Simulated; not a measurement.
# From PBEsol to G0W0: Si2MoN4 (MoSi2N4-type monolayer)

Aim: the quasiparticle gap of Si2MoN4 (MoSi2N4-type monolayer), starting from PBEsol.

Program: an electronic-structure code. Level of theory: PBEsol, then G0W0 on it, plane waves, PAW. Results are calculated unless marked as measured.

This is a report of a sequence of runs, with most program output left out.

In doubt: masses and optical values from hybrid runs of this build are listed as unsure (in some of the runs), which bears on the screening that GW takes from such a start.

### 1. The starting structure

The cell holds 7 atoms: 1 Mo, 4 N and 2 Si. Its edges and angles: a = 2.890 Å, b = 2.890 Å, c = 37.100 Å, α = 90.0°, β = 90.0°, γ = 120.0°. Vacuum lies along c.

The structure was relaxed with PBEsol. The runs that relaxed it are not among those shown. The default PAW set here is soft_2. Its files were made with PBE. The Coulomb interaction is cut off across the vacuum.

### 2. The PBEsol band structure

Levels along a band path and on the mesh show where this functional puts the band edges.

This step: DFT, PBEsol, plane waves, PAW.

input.yaml reads:

```yaml
crystal:
  lattice:
    - [2.8898995582, 0.0, 0.0]
    - [-1.4449497791, 2.5027264318, 0.0]
    - [0.0, 0.0, 37.1]
  atoms:
    - { symbol: Mo, position: [0.0, 0.0, 0.5] }
    - { symbol: "N", position: [0.3333333333, 0.6666666667, 0.5332982287] }
    - { symbol: "N", position: [0.3333333333, 0.6666666667, 0.4667017713] }
    - { symbol: Si, position: [0.3333333333, 0.6666666667, 0.5802011075] }
    - { symbol: Si, position: [0.3333333333, 0.6666666667, 0.4197988925] }
    - { symbol: "N", position: [0.6666666667, 0.3333333333, 0.5939103712] }
    - { symbol: "N", position: [0.6666666667, 0.3333333333, 0.4060896288] }
  periodic: [true, true, false]
kpoints:
  mp_grid: { grid: [9, 9, 1] }
  band_path:
    path:
      - [0, 0, 0]
      - [0.5, 0, 0]
      - [0.3333333333333, 0.3333333333333, 0]
      - [0, 0, 0]
    npoints: 10
hamiltonian:
  xc: pbesol
scf:
  occupations: { method: fermi_dirac, width: 0.02 }
  n_extra_bands: 6
output:
  eigenvalues: true
  write_density: true
  write_potential: true
  elf: true
  volumetric_format: npy
```

Command:

```
> dft run input.yaml --threads 3 --pin off --max-ram 92160MiB --backend cuda --events-out ev --progress --plain --runs-dir out --devices 1 --max-vram 13GiB
```

Run time: 11 s. Hardware: 1 × NVIDIA H100 80GB HBM3 (shared by 6 runs) with 3 threads of AMD EPYC 7R13 (Zen 3), shared host; peak memory 0.96 GiB; 6 s of CPU time.

This step gave:

- filled bands: 21
- gap: 1.728 eV
- valence top at: Γ
- conduction bottom at: K
- least direct gap: 2.100 eV
- cell height: 37.1 Å
- thickness between outer atoms: 6.968 Å
- ionisation potential (top face): 5.384 eV
- electron affinity (top face): 3.656 eV

Over mesh and path the gap is 1.728 eV, from k = Γ to k = (0.333, 0.333, 0.000). The least direct gap found is 2.100 eV, at k = (0.333, 0.333, 0.000). The program's warnings for this run: xc potential rough in thin density.

Electronic bands along the path, in eV, zero at the top of the highest nominally filled band:

```
  point  band 18  band 19  band 20  band 21  band 22  band 23  band 24  band 25
      Γ    -2.65    -2.65    -2.37     0.00     2.83     2.83     3.11     3.11
halfway    -3.39    -3.05    -2.31    -1.16     2.73     2.78     3.37     4.32
      M    -2.80    -2.03    -1.97    -1.07     2.30     2.80     3.15     3.50
halfway    -3.22    -2.48    -2.12    -0.78     2.44     3.58     3.85     4.21
      K    -3.09    -2.65    -2.28    -0.37     1.73     4.13     4.99     5.06
halfway    -2.96    -2.76    -2.36    -1.34     2.75     2.97     3.53     4.56
      Γ    -2.65    -2.65    -2.37     0.00     2.83     2.83     3.11     3.11
```

ELF in the ca plane at fractional y = 0.667, with atoms of N and Si within 0.2 Å of it. It is the smooth field of the valence electrons, not physical close to the nuclei.

Ten even steps from '0' (0.00) to '9' (0.87), each cell a mean:
```
00000000000000000135788741122135311211368876
00000000000000000135788741111135411111368876
00000000000000000024678742466422236643368864
00000000000000000002455336888841378887335542
00000000000000000001221239953861484499422221
00000000000000000001221239953762484499422121
00000000000000000001354326888841388897324542
00000000000000000013678733577522247753368864
```
Columns run along c (16.0 Å, from fractional 0.20 to 0.63 of the cell), rows up along a (2.9 Å). Atoms in or near the plane, at fractional coordinates: N at (0.53, 0.33), N at (0.47, 0.33), Si at (0.58, 0.33), Si at (0.42, 0.33).

Valence density in the ca plane at fractional y = 0.667, with atoms of N and Si within 0.2 Å of it. It is the smooth field of the valence electrons, not physical close to the nuclei.

Ten steps, logarithmic in the rise over the least value, from '0' (0.0 e/Å³) to '9' (3.5 e/Å³), each cell a mean:
```
00000000000135665433445776543334665421000000
00000000000235665433445776443334665421000000
00000000000135665445566666665445665421000000
00000000000124554567887556887654554310000000
00000000000124433579998557999864344310000000
00000000000124433579998557999864344310000000
00000000000124554567887556888654554310000000
00000000000135665445666666665445665321000000
```
Columns run along c (16.0 Å, from fractional 0.27 to 0.70 of the cell), rows up along a (2.9 Å). Atoms in or near the plane, at fractional coordinates: N at (0.53, 0.33), N at (0.47, 0.33), Si at (0.58, 0.33), Si at (0.42, 0.33).

### 3. G0W0 on the 9×9×1 mesh

G0W0 replaces the xc potential by a self-energy built once from the orbitals of the start. Levels are corrected in the window of bands that the input names, at points of the mesh.

This step: G0W0 on PBEsol, plane waves, PAW.

input.yaml, the sections that differ from step 2:

```yaml
kpoints:
  mp_grid: { grid: [9, 9, 1] }
scf:
  occupations: { method: fixed }
  convergence: { dr2_threshold: 1.0e-10 }
gw:
  n_empty_bands: 702
  ecut_chi: 110.0
  qp_bands: [v2, c2]
  qp_kpoints: band_edges
  screening: { model: contour_deformation }
# crystal, hamiltonian: as in step 2
# output: removed
```

It took 2.6 min on 1 × NVIDIA H100 80GB HBM3 (shared by 6 runs) with 3 threads; peak memory 3.1 GiB.

This step gave:

```
bands summed                                    : 723
plane waves in the screening matrix             : 765
q-points in the mesh                            : 81
G0W0 gap over the corrected points              : 2.654 eV
k of the valence top                            : 0, 0, 0
k of the conduction bottom                      : 0.3333, 0.3333, 0
starting gap on the mesh                        : 1.728 eV
Z at the valence top                            : 0.7551
Z at the conduction bottom                      : 0.7507
least direct G0W0 gap over the corrected points : 2.984 eV
```

Over 9 of 12 irreducible mesh points the G0W0 gap is 2.654 eV, from k = Γ to k = (0.333, 0.333, 0.000). The PBEsol gap of this run on the mesh is 1.728 eV. The two states that bound the G0W0 gap lie that far apart at the start, so the correction of the gap is 2.654 − 1.728 = +0.926 eV.

Labels follow the order of the start: v1 is the top filled band, c1 the lowest empty one; levels that stay degenerate share a row, the window can cut a multiplet, doubted levels are not marked in this list, bands outside the window were not corrected, and the list may be a part of the corrected levels. The levels before and after the correction (eV, zero at the valence-band top of each column):

```
           conduction bottom  valence top
Kohn-Sham               1.73         0.00
     G0W0               2.65         0.00
```

```
                        level  occupation  energy (eV)
Kohn-Sham                Γ v2           2       -2.375
Kohn-Sham                Γ v1           2        0.000
Kohn-Sham             Γ c1-c2           0        2.827
Kohn-Sham  (0.333 0.333 0) v2           2       -2.283
Kohn-Sham  (0.333 0.333 0) v1           2       -0.372
Kohn-Sham  (0.333 0.333 0) c1           0        1.728
Kohn-Sham  (0.333 0.333 0) c2           0        4.129
     G0W0                Γ v2           2       -2.945
     G0W0                Γ v1           2        0.000
     G0W0             Γ c1-c2           0        3.775
     G0W0  (0.333 0.333 0) v2           2       -2.944
     G0W0  (0.333 0.333 0) v1           2       -0.330
     G0W0  (0.333 0.333 0) c1           0        2.654
     G0W0  (0.333 0.333 0) c2           0        5.119
```

The parts of the quasiparticle energy for the two states that bound the G0W0 gap, in eV on the run's own scale (QP = start + Σx + Σc − Vxc, with Σc at the quasiparticle energy):

```
             edge                      k  band   start       Σx      Σc      Vxc      Z      QP
      valence top                      Γ    21  −5.385  −20.910   0.908  −19.916  0.755  −5.471
conduction bottom  (0.333, 0.333, 0.000)    22  −3.656  −17.237  −3.462  −21.539  0.751  −2.817
```

### 4. Spin-orbit coupling in PBEsol

This run has two-component orbitals with spin-orbit coupling.

This step: DFT, PBEsol with spin-orbit coupling, plane waves, PAW.

input.yaml, the sections that differ from step 3:

```yaml
kpoints:
  mp_grid: { grid: [9, 9, 1] }
  band_path:
    path:
      - [0, 0, 0]
      - [0.5, 0, 0]
      - [0.3333333333333, 0.3333333333333, 0]
      - [0, 0, 0]
    npoints: 10
scf:
  occupations: { method: fixed }
  n_extra_bands: 12
magnetization:
  noncollinear: true
  spin_orbit: true
output:
  eigenvalues: true
  write_density: true
  write_potential: true
  elf: true
  volumetric_format: npy
# crystal, hamiltonian: as in step 3
# gw: removed
```

Wall time 9.7 s (1 × NVIDIA H100 80GB HBM3 (shared by 6 runs) with 3 threads); peak memory 1.4 GiB.

Numbers from this step:

- filled bands: 42
- gap: 1.726 eV
- valence top at: Γ
- conduction bottom at: K
- least direct gap: 2.032 eV
- cell height: 37.1 Å
- thickness between outer atoms: 6.968 Å
- ionisation potential (top face): 5.384 eV
- electron affinity (top face): 3.659 eV

Over mesh and path the gap is 1.726 eV, from k = Γ to k = (0.333, 0.333, 0.000). The least direct gap found is 2.032 eV, at k = (0.333, 0.333, 0.000). PBEsol+SOC against PBEsol: 1.726 − 1.728 = −0.002 eV, with the same mesh, set of files (read in its fully relativistic form for the spin-orbit run) and cutoff, and both edges at the same k points. The program's warnings for this run: xc potential rough in thin density.

### 5. The runs together

Each gap is the least one over the points named; times are wall times on shared hosts, not benchmarks. A G0W0 time includes the run's own self-consistent start. Rows marked * are further runs, not shown as steps, whose inputs differ from the G0W0 step on the same start in the columns given; solver thresholds can differ too.

```
       level     mesh       files, cutoff  bands summed, screening                            points  gap (eV)  valence top      conduction bottom  least direct gap (eV)     time
      PBEsol    9×9×1  soft_2 PAW, 420 eV                        -                     mesh and path     1.728            Γ  (0.333, 0.333, 0.000)                  2.100     11 s
  PBEsol+SOC    9×9×1  soft_2 PAW, 420 eV                        -                     mesh and path     1.726            Γ  (0.333, 0.333, 0.000)                  2.032    9.7 s
G0W0@PBEsol*    9×9×1  soft_2 PAW, 420 eV               136, 33 eV   9 of 12 irreducible mesh points     2.698            Γ  (0.333, 0.333, 0.000)                  2.972     20 s
G0W0@PBEsol*    9×9×1  soft_2 PAW, 420 eV               347, 66 eV   9 of 12 irreducible mesh points     2.634            Γ  (0.333, 0.333, 0.000)                  2.946     46 s
 G0W0@PBEsol    9×9×1  soft_2 PAW, 420 eV              723, 110 eV   9 of 12 irreducible mesh points     2.654            Γ  (0.333, 0.333, 0.000)                  2.984  2.6 min
G0W0@PBEsol*    9×9×1  soft_2 PAW, 420 eV             1312, 165 eV   9 of 12 irreducible mesh points     2.673            Γ  (0.333, 0.333, 0.000)                  3.009  6.1 min
G0W0@PBEsol*  12×12×1  soft_2 PAW, 420 eV               347, 66 eV  12 of 19 irreducible mesh points     2.635            Γ  (0.333, 0.333, 0.000)                  2.943  2.2 min
G0W0@PBEsol*    3×3×1  soft_2 PAW, 420 eV               347, 66 eV     all 3 irreducible mesh points     2.324            Γ  (0.333, 0.333, 0.000)                  2.670      9 s
G0W0@PBEsol*    6×6×1  soft_2 PAW, 420 eV               347, 66 eV    6 of 7 irreducible mesh points     2.617            Γ  (0.333, 0.333, 0.000)                  2.937     14 s
```

### 6. Outcome

| Quantity | Value |
| --- | --- |
| PBEsol gap over mesh and path | 1.728 eV, from k = Γ to k = (0.333, 0.333, 0.000) |
| G0W0@PBEsol gap over 9 of 12 irreducible mesh points | 2.654 eV, from k = Γ to k = (0.333, 0.333, 0.000) |
| PBEsol+SOC gap over mesh and path | 1.726 eV |
| estimated limit in bands and cutoff, on this mesh | 2.696 eV |
| GW settings | 9×9×1 mesh, 702 empty bands, screening to 110 eV |
| known limits | finite bands, screening cutoff and k mesh; no spin-orbit coupling in G0W0; screening cutoff under 40 eV in some runs; crude mesh |

Over 9 of 12 irreducible mesh points the G0W0 gap is 2.654 eV, from k = Γ to k = (0.333, 0.333, 0.000). The PBEsol gap of this run on the mesh is 1.728 eV. The two states that bound the G0W0 gap lie that far apart at the start, so the correction of the gap is 2.654 − 1.728 = +0.926 eV. The valence state moves by −5.471 − (−5.385) = −0.086 eV and the conduction state by −2.817 − (−3.656) = +0.839 eV, on the run's own scale; with 136 bands the edge states move by +0.569 and +1.539 eV, so the split between the edges depends on the bands and cutoff. Both edges that PBEsol shows over mesh and path lie at k points where levels were corrected. Levels at other points were not corrected, so a lower G0W0 gap elsewhere in the zone is not ruled out. From 136 bands and 33 eV to 1312 bands and 165 eV the gap moves by 2.673 − 2.698 = −0.025 eV (rung by rung 2.698, 2.634, 2.654, 2.673 eV); bands and screening cutoff rise together, so their parts are not told apart. A line in one over the bands through the two highest rungs gives 2.673 + (2.673 − 2.654) × 723 / (1312 − 723) = 2.696 eV, and through the pair below 2.654 + (2.654 − 2.634) × 347 / (723 − 347) = 2.672 eV. The two agree within 0.03 eV and the same two states bound the gap in each rung, so 2.696 eV is taken as an estimate of the limit on this mesh. With the 12×12×1 mesh in place of the 9×9×1 mesh and all else as in the G0W0@PBEsol row with 347 bands, the gap differs by 2.635 − 2.634 = +0.001 eV, and that of the start by 1.728 − 1.728 = +0.000 eV. With the 3×3×1 mesh in place of the 9×9×1 mesh and all else as in the G0W0@PBEsol row with 347 bands, the gap differs by 2.324 − 2.634 = −0.310 eV, and that of the start by 1.721 − 1.728 = −0.007 eV. With the 6×6×1 mesh in place of the 9×9×1 mesh and all else as in the G0W0@PBEsol row with 347 bands, the gap differs by 2.617 − 2.634 = −0.017 eV, and that of the start by 1.728 − 1.728 = +0.000 eV. G0W0 on other starts in this series, not shown as steps and not all at these settings: 2.834 eV on HSE06 (9×9×1, soft_2 PAW, 347 bands, 66 eV). PBEsol+SOC against PBEsol: 1.726 − 1.728 = −0.002 eV, with the same mesh, set of files (read in its fully relativistic form for the spin-orbit run) and cutoff, and both edges at the same k points. What spin-orbit coupling does to the G0W0 levels was not computed, so no sum with the G0W0 gap is formed. For the further run with 347 bands on the 12×12×1 mesh, the program warns: eigensolver not converged. For the further run with 347 bands on the 6×6×1 mesh, the program warns: eigensolver not converged. The G0W0 runs are scalar-relativistic. G0W0 is shown with one set of atomic data (soft_2 PAW), so the error from the files is not known here. A screening cutoff under 40 eV is crude: G0W0@PBEsol with 136 bands at 33 eV. The 3×3×1 mesh is crude for this cell: the images of its supercell lie only 9 Å apart.

[Paths, hosts, dates, memory and timing lines, banners, echoed tables and standing remarks are left out of the program output.]

[Logs are printed without paths, hosts, clocks, repeated set-up lines and the standing remarks that a program may print on its own settings, such as how far it seeks lower states.]

[Runs of the session that timed out or met a known fault of the program may be left out.]

[Cells called generated may have been cut or substituted from an entry of the Crystallography Open Database or the Materials Project.]

[Hosts, paths, dates, database ids (printed as entryN), source tags and the programs' standing remarks are cut or masked in the printed files.]
